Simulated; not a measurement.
# How the conductance of NbN/SiC/TiC changes with thickness

Wanted: T(E), the conductance and its decay constant for NbN/SiC/TiC. The lower electrode is NbN rock salt(111), the upper one TiC rock salt(111); the barrier is SiC zinc blende(111) (whole bilayers). In the first transport cell, after relaxation, the nearest pair of electrode and barrier is N–C at 3.62 Å, at a slant, too long for a bond, at the lower face and C–Si at 2.31 Å, at a slant, at the upper one. A gap without bonds adds to the barrier. All share a net of side 3.125 Å, which strains the lower electrode by +0.0 %, the upper one by +2.1 % and the barrier by +0.9 %, against typed lattice constants near PBE's. The first steps treat the bulk electrodes alone.

Calculated with an electronic-structure code; PBE DFT, plane waves, PAW files, in the first sound run; inputs show where later runs differ.

**1. The structure**

Symmetry: Fm-3m, No. 225, cubic system. Conventional cell: a = 4.420 Å, b = 4.420 Å, c = 4.420 Å, α = 90.00°, β = 90.00°, γ = 90.00°. Nb has 6 N at 2.21 Å nearest. N has 6 Nb at 2.21 Å nearest. Farther neighbours and most contacts between anions are not listed.

**2. The strained electrode, electrode NbN rock salt(111)**

The electrode is held to the junction's net and relaxed along the normal; its spacing is used for the ideal lead layers.

input.yaml reads:

```yaml
crystal:
  lattice:
    - [3.125, 0.0, 0.0]
    - [-1.5625, 2.7063293868, 0.0]
    - [0.0, 0.0, 7.6563709557]
  atoms:
    - { symbol: Nb, position: [0.0, 0.0, 0.0] }
    - { symbol: "N", position: [0.3333333333, 0.6666666667, 0.1666666667] }
    - { symbol: Nb, position: [0.6666666667, 0.3333333333, 0.3333333333] }
    - { symbol: "N", position: [0.0, 0.0, 0.5] }
    - { symbol: Nb, position: [0.3333333333, 0.6666666667, 0.6666666667] }
    - { symbol: "N", position: [0.6666666667, 0.3333333333, 0.8333333333] }
kpoints:
  mp_grid: { grid: [12, 12, 4] }
scf:
  occupations: { method: fermi_dirac, width: 0.1 }
  max_iter: 150
hamiltonian:
  xc: pbe
relax:
  f_tol: 0.01
  max_steps: 40
  cell: { fix: [a, b, angles] }
```

Command:

```
> dft run input.yaml --threads 4 --pin off --max-ram 12288MiB --backend cpu --events-out ev --progress --plain --runs-dir out
```

Numbers of over 12 decimals in the logs are rounded to 6 here.

What it wrote:

```text
Engine: dft, aarch64-unknown-linux-gnu
Pseudopotentials: kind: paw
Pseudopotential: Nb, paw, valence charge 13, recommended cutoff 420 eV (normal), Nb.paw
Pseudopotential: N, paw, valence charge 5, recommended cutoff 420 eV (normal), N.paw
Functional definition: PBE
  parameter kappa = 0.804
  parameter beta = 0.066725
  exchange = pbe_x(kappa = kappa, mu = beta*pi^2/3)
  correlation = pbe_c(beta = beta)
Crystal: 6 atoms, lattice volume = 64.752 Å³
Basis set: ecut = 420 eV, 1249 PW (Γ), exchange–correlation on 48×48×108 points (8 copies of the dense FFT grid, shifted against one another)
Bands: 33, of which v1, the nominal top of the filled ones, is band 27 counted from 1 (26 counted from 0)
Symmetry: 36 space group operations
Space group: R-3m (ITA 166), of the structure as read, at distance tolerance 4.0e-5 Å
k-points: 69 of 576
Non-local potential: Nb, projectors of the file, l = 0: 3, l = 1: 2, l = 2: 2, l = 3: 1
Non-local potential: N, projectors of the file, l = 0: 2, l = 1: 2, l = 2: 1
PAW form: soft (Blöchl's): semilocal exchange-correlation on the pseudo side does not see the compensation charge
PAW one-centre angular grid: Nb, 590 points (default); XC on 64 Gauss nodes
PAW one-centre angular grid: N, 110 points (default); XC on 64 Gauss nodes
Initial density: superposition of atomic densities (neutral atoms: chi_scale 0, normalization atom), corrected by the library's trained network
Initial wavefunctions: pseudopotential atomic-orbital guess
Functional: x = pbe(κ = 0.804, μ = 0.219515), c = pbe(β = 0.066725)
SCF iter   1: F=—  HF=-14814.680148 eV  |F-HF|=—  |Δ(HF+E_count)|=         —  Δρ=1.96e-3  dr2=9.58e-4  ethr=1.77e-3  ⟨swp⟩=5.3  Hψ=19950  notcnv=0  defer=14
automatic band count: the SCF goes on with 39 bands, as 33 were too few: the levels above may hold too much charge
preconditioner: auto → Kerker (q_TF=auto, 2.647 Å⁻¹)  [metal: Δε(μ)=0.005 eV  Ē_g=10.001 eV  σ=0.100 eV  W_gap=0.01  n_scr=24 (ndim 8)  ℏωp=25.3 eV  f_vac=0.000  D(μ)=2.91/eV (n_scr^D=36)]
SCF iter   2: F=—  HF=-14814.679701 eV  |F-HF|=—  |Δ(HF+E_count)|=   4.47e-4  Δρ=1.24e-3  dr2=5.04e-4  ethr=1.77e-6  ⟨swp⟩=2.0  Hψ=4774  notcnv=0  defer=12
SCF iter   3: F=—  HF=-14814.679955 eV  |F-HF|=—  |Δ(HF+E_count)|=   2.54e-4  Δρ=2.63e-4  dr2=4.00e-5  ethr=9.33e-7  ⟨swp⟩=2.0  Hψ=3482  notcnv=0  defer=12
SCF iter   4: F=—  HF=-14814.679985 eV  |F-HF|=—  |Δ(HF+E_count)|=   2.98e-5  Δρ=1.13e-4  dr2=7.77e-6  ethr=7.40e-8  ⟨swp⟩=2.0  Hψ=2968  notcnv=0  defer=12
iter 5 did not close the SCF: its close was put off for the readings that it lacked (scf_convergence_deferred on its scf_iter line)
SCF iter   5: F=-14814.679985 eV  HF=-14814.679985 eV  |F-HF|=6.32e-9  |Δ(HF+E_count)|=   3.03e-7  Δρ=1.47e-5  dr2=9.90e-8  ethr=1.44e-8  ⟨swp⟩=2.0  Hψ=3352  notcnv=0  defer=12
SCF iter   6: F=-14814.679985 eV  HF=-14814.679985 eV  |F-HF|=5.91e-10  |Δ(HF+E_count)|=   2.93e-8  Δρ=2.23e-6  dr2=1.67e-9  ethr=1.83e-10  ⟨swp⟩=2.1  Hψ=8302  notcnv=0
SCF 1 converged in 6 iterations: F = -14814.679985 eV  dr2 = 1.67e-9
  greatest PAW one-centre occupation: 0.998 electrons in one spin orbital (limit 2), on the Nb atom at site 4 (counted from 0), in its partial waves of l = 0
relax step   1: F+E_penalty+E_count = -14814.67998491 eV  Δ(F+E_penalty+E_count) = +0.000e0 eV  max|allowed force component| = 5.640e-27 eV/Å  Δτ_max = 0.0000 Å  P = +0.476 GPa  Ω = 64.752 Å³  fix = [a, b, alpha, beta, gamma]  reactions: a +0.660, b +0.660 GPa  (6 SCF iters, dr2 threshold 1.00e-7 eV, accepted)
Crystal: 6 atoms, lattice volume = 64.775 Å³
Bands: 39, of which v1, the nominal top of the filled ones, is band 27 counted from 1 (26 counted from 0)
Initial density: handed on by an earlier stage of this run
Initial wavefunctions: those handed on with the density
iter 1 solved again at ethr=1.01e-8 eV; its pass at ethr=3.10e-3 eV (dr2=5.43e-6 eV) is discarded
SCF iter   1: F=—  HF=-14814.679893 eV  |F-HF|=—  |Δ(HF+E_count)|=         —  Δρ=8.61e-5  dr2=5.11e-6  ethr=1.01e-8  ⟨swp⟩=2.2  Hψ=10782  notcnv=0
preconditioner: auto → Kerker (q_TF=auto, 2.647 Å⁻¹)  [metal: Δε(μ)=0.007 eV  Ē_g=9.992 eV  σ=0.100 eV  W_gap=0.02  n_scr=24 (ndim 8)  ℏωp=25.3 eV  f_vac=0.000  D(μ)=2.93/eV (n_scr^D=36)]
SCF iter   2: F=—  HF=-14814.679929 eV  |F-HF|=—  |Δ(HF+E_count)|=   3.62e-5  Δρ=3.98e-5  dr2=1.19e-6  ethr=9.46e-9  ⟨swp⟩=1.4  Hψ=2724  notcnv=0
SCF iter   3: F=—  HF=-14814.679929 eV  |F-HF|=—  |Δ(HF+E_count)|=   3.08e-7  Δρ=8.28e-6  dr2=5.33e-8  ethr=2.21e-9  ⟨swp⟩=2.0  Hψ=2906  notcnv=0
iter 4 did not close the SCF: its close was put off for the readings that it lacked (scf_convergence_deferred on its scf_iter line)
SCF iter   4: F=-14814.679929 eV  HF=-14814.679929 eV  |F-HF|=9.04e-10  |Δ(HF+E_count)|=   1.52e-8  Δρ=1.79e-6  dr2=1.46e-9  ethr=9.86e-11  ⟨swp⟩=2.1  Hψ=3038  notcnv=0
iter 5 did not close the SCF: its close was put off for the readings that it lacked (scf_convergence_deferred on its scf_iter line)
SCF iter   5: F=-14814.679929 eV  HF=-14814.679929 eV  |F-HF|=1.09e-11  |Δ(HF+E_count)|=  2.49e-10  Δρ=2.66e-7  dr2=3.55e-11  ethr=2.70e-12  ⟨swp⟩=2.0  Hψ=3632  notcnv=0
SCF iter   6: F=-14814.679929 eV  HF=-14814.679929 eV  |F-HF|=3.64e-12  |Δ(HF+E_count)|=  7.28e-12  Δρ=4.26e-8  dr2=9.51e-13  ethr=1.00e-12  ⟨swp⟩=1.0  Hψ=5658  notcnv=0
SCF 2 converged in 6 iterations: F = -14814.679929 eV  dr2 = 9.51e-13
relax step   2: F+E_penalty+E_count = -14814.67992884 eV  Δ(F+E_penalty+E_count) = +5.607e-5 eV  max|allowed force component| = 3.323e-27 eV/Å  Δτ_max = 0.0000 Å  P = +0.366 GPa  Ω = 64.775 Å³  energy of the carried Pulay correction = -6.066e-5 eV  fix = [a, b, alpha, beta, gamma]  reactions: a +0.571, b +0.571 GPa  (6 SCF iters, dr2 threshold 2.95e-8 eV, accepted)
Initial wavefunctions: pseudopotential atomic-orbital guess (no wavefunctions were taken with the density)
iter 1 solved again at ethr=1.07e-7 eV; its pass at ethr=3.10e-3 eV (dr2=5.79e-5 eV) is discarded
SCF iter   1: F=—  HF=-14814.679975 eV  |F-HF|=—  |Δ(HF+E_count)|=         —  Δρ=3.43e-6  dr2=9.68e-10  ethr=1.07e-7  ⟨swp⟩=2.8  Hψ=16511  notcnv=0
eigensolver tolerance schedule: the retry pair's looser diagonalisation over-reported the residual by 59768.68 of it (diagonalisation noise at an unbounded share of the residual, at the tolerance the schedule requests for it); recorded, not acted on — ethr = c·dr2/N_el stays at c = 1.0e-1
SCF iter   2: F=—  HF=-14814.680011 eV  |F-HF|=—  |Δ(HF+E_count)|=   3.62e-5  Δρ=1.71e-6  dr2=3.43e-10  ethr=1.79e-12  ⟨swp⟩=3.4  Hψ=6357  notcnv=0
iter 3 did not close the SCF: its close was put off for the readings that it lacked (scf_convergence_deferred on its scf_iter line)
SCF iter   3: F=-14814.680011 eV  HF=-14814.680011 eV  |F-HF|=8.00e-11  |Δ(HF+E_count)|=  5.68e-10  Δρ=5.46e-7  dr2=2.26e-11  ethr=1.00e-12  ⟨swp⟩=2.0  Hψ=3498  notcnv=0
iter 4 did not close the SCF: its close was put off for the readings that it lacked (scf_convergence_deferred on its scf_iter line)
SCF iter   4: F=-14814.680011 eV  HF=-14814.680011 eV  |F-HF|=1.82e-12  |Δ(HF+E_count)|=  8.00e-11  Δρ=1.06e-7  dr2=3.49e-12  ethr=1.00e-12  ⟨swp⟩=1.0  Hψ=2691  notcnv=0
iter 5 did not close the SCF: its close was put off for the readings that it lacked (scf_convergence_deferred on its scf_iter line)
SCF iter   5: F=-14814.680011 eV  HF=-14814.680011 eV  |F-HF|=0.00e0  |Δ(HF+E_count)|=    0.00e0  Δρ=2.80e-8  dr2=1.42e-13  ethr=1.00e-12  ⟨swp⟩=1.0  Hψ=2691  notcnv=0
iter 6 did not close the SCF: its close was put off for the readings that it lacked (scf_convergence_deferred on its scf_iter line)
SCF iter   6: F=-14814.680011 eV  HF=-14814.680011 eV  |F-HF|=1.82e-12  |Δ(HF+E_count)|=  1.82e-12  Δρ=1.58e-8  dr2=1.18e-13  ethr=1.00e-12  ⟨swp⟩=1.0  Hψ=2691  notcnv=0
SCF iter   7: F=-14814.680011 eV  HF=-14814.680011 eV  |F-HF|=3.64e-12  |Δ(HF+E_count)|=  1.82e-12  Δρ=6.43e-9  dr2=1.17e-14  ethr=1.00e-12  ⟨swp⟩=1.7  Hψ=5751  notcnv=0
SCF 3 converged in 7 iterations: F = -14814.680011 eV  dr2 = 1.17e-14
relax step   3: F+E_penalty+E_count = -14814.68001149 eV  Δ(F+E_penalty+E_count) = -8.265e-5 eV  max|allowed force component| = 1.458e-28 eV/Å  Δτ_max = 0.0000 Å  P = +0.367 GPa  Ω = 64.775 Å³  fix = [a, b, alpha, beta, gamma]  reactions: a +0.572, b +0.572 GPa  stress off target by 4.18e-2 GPa on what of the cell is left free  SCF on the basis re-selected at this cell (its energy is not comparable with the rows above)  (7 SCF iters)
basis re-selected at this cell: Δ(F+E_penalty+E_count) = -8.265e-5 eV, ΔP = +0.001 GPa vs the last step (what re-selecting the basis moved, of the pressure what is left beyond the Pulay correction that the steps carried, after the strain that the cell walked since its last selection, with what the two solves' SCF thresholds leave and, on support functions, any second-order correction that the steps lacked; it is no m [...]
SCF converged after 7 iterations
Free energy (F): -14814.680011 eV
Harris-Foulkes:  -14814.680011 eV  (|F-HF|=3.64e-12)
Internal energy: -14814.583386 eV  (E = F + TS)
E sigma→0 (E₀):  -14814.631699 eV
Entropy (-TS):   -0.096625 eV (-16.104 meV/atom)
Fermi energy:    20.171535 eV
--- Per-component energies (eV) ---
  E_band       = -49.767562
  E_kinetic    = 1582.710244
  E_local      = -2205.040013  (includes V_loc(G=0)·N_el)
  E_nonlocal   = 491.198571
  E_hartree    = 665.967950
  E_xc         = -710.862972
  E_vxc        = -873.724768  (∫ρ·V_xc dr)
  E_paw        = -9599.989556  (= ΣΔE_a)
  E_vpaw       = -376.847755  (= ΣTr[D̂ρ^β])
  E_aug_tail   = 0.000261  (compensation charges beyond the density's cutoff)
  E_ewald      = -5038.567871
  E_smearing   = -0.096625  (= −TS)
  E_closure    = -0.000000  (closes the sum)
  Σ components = -14814.680011   (vs F -14814.680011, Δ=0.00e0)
--- Forces (eV/Å), atoms counted from 1 ---
  atom   1  Nb     0.00000000    -0.00000000     0.00000000
  atom   2  N      0.00000000    -0.00000000     0.00000000
  atom   3  Nb     0.00000000    -0.00000000    -0.00000000
  atom   4  N      0.00000000    -0.00000000     0.00000000
  atom   5  Nb     0.00000000    -0.00000000     0.00000000
  atom   6  N     -0.00000000    -0.00000000     0.00000000
  max |Σ_I F_I| component: 4.02e-28 eV/Å
--- Stress (GPa, compression-positive) ---
        0.571661       0.000000       0.000000
        0.000000       0.571661      -0.000000
        0.000000      -0.000000      -0.041823
  P = ⅓ Tr σ = 0.3672 GPa (3.672 kbar)
--- Relaxed structure (2 steps of the walk, 2 accepted, 1 SCFs on fresh bases) ---
  F+E_penalty+E_count = -14814.68001149 eV   max|allowed force component| = 1.458e-28 eV/Å   (the final SCF, on the basis selected at the relaxed cell)
  cell:  # Å, volume = 64.7750 Å³
    - [3.125000, 0, 0]
    - [-1.562500, 2.706329, 0]
    - [0, 0, 7.659084]
  atoms:
    - { symbol: Nb, position: [0, 0, 0] }
    - { symbol: N, position: [0.333333, 0.666667, 0.166667] }
    - { symbol: Nb, position: [0.666667, 0.333333, 0.333333] }
    - { symbol: N, position: [0, 0, 0.500000] }
    - { symbol: Nb, position: [0.333333, 0.666667, 0.666667] }
    - { symbol: N, position: [0.666667, 0.333333, 0.833333] }
```

Elapsed: 6.8 s, on 4 threads of Arm Neoverse V1, shared host; peak memory 0.47 GiB.

Little changed from the start: no atom moved by 0.005 Å and no cell edge by 0.1 %.

Numbers from this step:

```
free energy  : -14814.6800 eV
Fermi energy : 20.17 eV
pressure     : 0.3672 GPa
```

**3. The strained electrode, electrode TiC rock salt(111)**

System of this step: TiC. Symmetry: R-3m, No. 166, trigonal system. Conventional cell: a = 3.125 Å, b = 3.125 Å, c = 7.391 Å, α = 90.00°, β = 90.00°, γ = 120.00°. Nearest to Ti lie 6 C at 2.18 Å. Nearest to C lie 6 Ti at 2.18 Å. Farther neighbours are not listed.

The electrode is held to the junction's net and relaxed along the normal; its spacing is used for the ideal lead layers.

input.yaml, the sections that differ from step 2:

```yaml
crystal:
  lattice:
    - [3.125, 0.0, 0.0]
    - [-1.5625, 2.7063293868, 0.0]
    - [0.0, 0.0, 7.3913671822]
  atoms:
    - { symbol: Ti, position: [0.0, 0.0, 0.0] }
    - { symbol: C, position: [0.3333333333, 0.6666666667, 0.1666666667] }
    - { symbol: Ti, position: [0.6666666667, 0.3333333333, 0.3333333333] }
    - { symbol: C, position: [0.0, 0.0, 0.5] }
    - { symbol: Ti, position: [0.3333333333, 0.6666666667, 0.6666666667] }
    - { symbol: C, position: [0.6666666667, 0.3333333333, 0.8333333333] }
# kpoints, scf, hamiltonian, relax: as in step 2
```

What it wrote:

```text
[...]
Crystal: 6 atoms, lattice volume = 62.511 Å³
Basis set: ecut = 420 eV, 1237 PW (Γ), exchange–correlation on 48×48×100 points (8 copies of the dense FFT grid, shifted against one another)
Bands: 30, of which v1, the nominal top of the filled ones, is band 24 counted from 1 (23 counted from 0)
Symmetry: 36 space group operations
[...]
k-points: 69 of 576
[...]
SCF iter   1: F=—  HF=-8256.753905 eV  |F-HF|=—  |Δ(HF+E_count)|=         —  Δρ=3.74e-3  dr2=5.80e-3  ethr=1.77e-3  ⟨swp⟩=4.0  Hψ=7770  notcnv=0
[...]
SCF iter   6: F=-8256.752847 eV  HF=-8256.752847 eV  |F-HF|=2.57e-9  |Δ(HF+E_count)|=   1.66e-9  Δρ=7.64e-6  dr2=2.36e-8  ethr=2.08e-10  ⟨swp⟩=4.0  Hψ=6103  notcnv=0
SCF 1 converged in 6 iterations: F = -8256.752847 eV  dr2 = 2.36e-8
[...]
relax step   1: F+E_penalty+E_count = -8256.75284710 eV  Δ(F+E_penalty+E_count) = +0.000e0 eV  max|allowed force component| = 4.750e-26 eV/Å  Δτ_max = 0.0000 Å  P = -5.749 GPa  Ω = 62.511 Å³  fix = [a, b, alpha, beta, gamma]  reactions: a -9.414, b -9.414 GPa  (6 SCF iters, dr2 threshold 1.00e-7 eV, accepted)
Crystal: 6 atoms, lattice volume = 62.811 Å³
[...]
SCF iter   5: F=-8256.753359 eV  HF=-8256.753359 eV  |F-HF|=2.51e-8  |Δ(HF+E_count)|=   1.48e-7  Δρ=9.15e-6  dr2=5.42e-8  ethr=1.25e-9  ⟨swp⟩=4.0  Hψ=6026  notcnv=0
SCF 2 converged in 5 iterations: F = -8256.753359 eV  dr2 = 5.42e-8
relax step   2: F+E_penalty+E_count = -8256.75335892 eV  Δ(F+E_penalty+E_count) = -5.118e-4 eV  max|allowed force component| = 2.945e-25 eV/Å  Δτ_max = 0.0000 Å  P = -6.838 GPa  Ω = 62.811 Å³  energy of the carried Pulay correction = -4.857e-4 eV  fix = [a, b, alpha, beta, gamma]  reactions: a -10.001, b -10.001 GPa  (5 SCF iters, dr2 threshold 6.00e-7 eV, accepted)
Crystal: 6 atoms, lattice volume = 62.738 Å³
[...]
SCF iter   4: F=-8256.753596 eV  HF=-8256.753596 eV  |F-HF|=1.40e-8  |Δ(HF+E_count)|=   7.42e-8  Δρ=9.86e-6  dr2=4.32e-8  ethr=1.25e-9  ⟨swp⟩=4.0  Hψ=5990  notcnv=0
SCF 3 converged in 4 iterations: F = -8256.753596 eV  dr2 = 4.32e-8
relax step   3: F+E_penalty+E_count = -8256.75359577 eV  Δ(F+E_penalty+E_count) = -2.368e-4 eV  max|allowed force component| = 1.198e-25 eV/Å  Δτ_max = 0.0000 Å  P = -6.574 GPa  Ω = 62.738 Å³  energy of the carried Pulay correction = -3.672e-4 eV  fix = [a, b, alpha, beta, gamma]  reactions: a -9.860, b -9.860 GPa  (4 SCF iters, dr2 threshold 6.00e-7 eV, accepted)
[...]
SCF iter   5: F=-8256.753981 eV  HF=-8256.753981 eV  |F-HF|=5.46e-12  |Δ(HF+E_count)|=  8.00e-11  Δρ=1.29e-7  dr2=1.03e-11  ethr=1.00e-12  ⟨swp⟩=4.0  Hψ=6255  notcnv=0
SCF 4 converged in 5 iterations: F = -8256.753981 eV  dr2 = 1.03e-11
relax step   4: F+E_penalty+E_count = -8256.75398092 eV  Δ(F+E_penalty+E_count) = -3.852e-4 eV  max|allowed force component| = 1.188e-25 eV/Å  Δτ_max = 0.0000 Å  P = -6.568 GPa  Ω = 62.738 Å³  fix = [a, b, alpha, beta, gamma]  reactions: a -9.857, b -9.857 GPa  stress off target by 1.11e-2 GPa on what of the cell is left free  SCF on the basis re-selected at this cell (its energy is not comparable with the rows above)  (5 SCF iters)
[...]
SCF converged after 5 iterations
Free energy (F): -8256.753981 eV
[...]
Internal energy: -8256.722704 eV  (E = F + TS)
E sigma→0 (E₀):  -8256.738342 eV
Entropy (-TS):   -0.031277 eV (-5.213 meV/atom)
Fermi energy:    14.233760 eV
[...]
--- Stress (GPa, compression-positive) ---
       -9.856869      -0.000000      -0.000000
       -0.000000      -9.856869      -0.000000
       -0.000000      -0.000000       0.011071
  P = ⅓ Tr σ = -6.5676 GPa (-65.676 kbar)
--- Relaxed structure (3 steps of the walk, 3 accepted, 1 SCFs on fresh bases) ---
[...]
cell:  # Å, volume = 62.7379 Å³
    - [3.125000, 0, 0]
    - [-1.562500, 2.706329, 0]
    - [0, 0, 7.418213]
  atoms:
    - { symbol: Ti, position: [0, 0, 0] }
    - { symbol: C, position: [0.333333, 0.666667, 0.166667] }
    - { symbol: Ti, position: [0.666667, 0.333333, 0.333333] }
    - { symbol: C, position: [0, 0, 0.5] }
    - { symbol: Ti, position: [0.333333, 0.666667, 0.666667] }
    - { symbol: C, position: [0.666667, 0.333333, 0.833333] }
```

Elapsed: 6.2 s, on 4 threads; peak memory 0.44 GiB.

Step by step:

```
step  energy less that of the first step (eV)  largest force component (eV/Å)  pressure (GPa)  volume (Å³)
   1                                   0.0000                          0.0000           -5.75        62.51
   2                                  -0.0005                          0.0000           -6.84        62.81
   3                                  -0.0007                          0.0000           -6.57        62.74
  4*                                  -0.0011                          0.0000           -6.57        62.74
```

Relaxation steps marked * repeat the geometry before them on a plane-wave basis chosen anew for their cell, so energy and pressure can jump there.

The run keeps the 36 symmetry operations that it works with, so distortions that break them were not tested.

```
conventional cell, symmetrised  before  after  change
                         a (Å)   3.125  3.125  -0.0 %
                         b (Å)   3.125  3.125  -0.0 %
                         c (Å)   7.391  7.418  +0.4 %
              volume (Å³/atom)   10.42  10.46  +0.4 %
```

The relaxed structure:

```xyz
6
Lattice="3.1250 0.0000 0.0000 -1.5625 2.7063 0.0000 0.0000 0.0000 7.4182" Properties=species:S:1:pos:R:3 pbc="T T T"
Ti    0.0000    0.0000    0.0000
C     0.0000    1.8042    1.2364
Ti    1.5625    0.9021    2.4727
C     0.0000    0.0000    3.7091
Ti    0.0000    1.8042    4.9455
C     1.5625    0.9021    6.1818
```

Numbers from this step:

- free energy: -8256.7540 eV
- Fermi energy: 14.23 eV
- pressure: -6.568 GPa

The cell grew by 0.4 % in volume.

(Part 1 of 7 ends here.)

[Logs are printed without paths, hosts, clocks, repeated set-up lines and the standing remarks that a program may print on its own settings, such as how far it seeks lower states.]

[Hosts, paths, dates, database ids (printed as entryN), source tags and the programs' standing remarks are cut or masked in the printed files.]
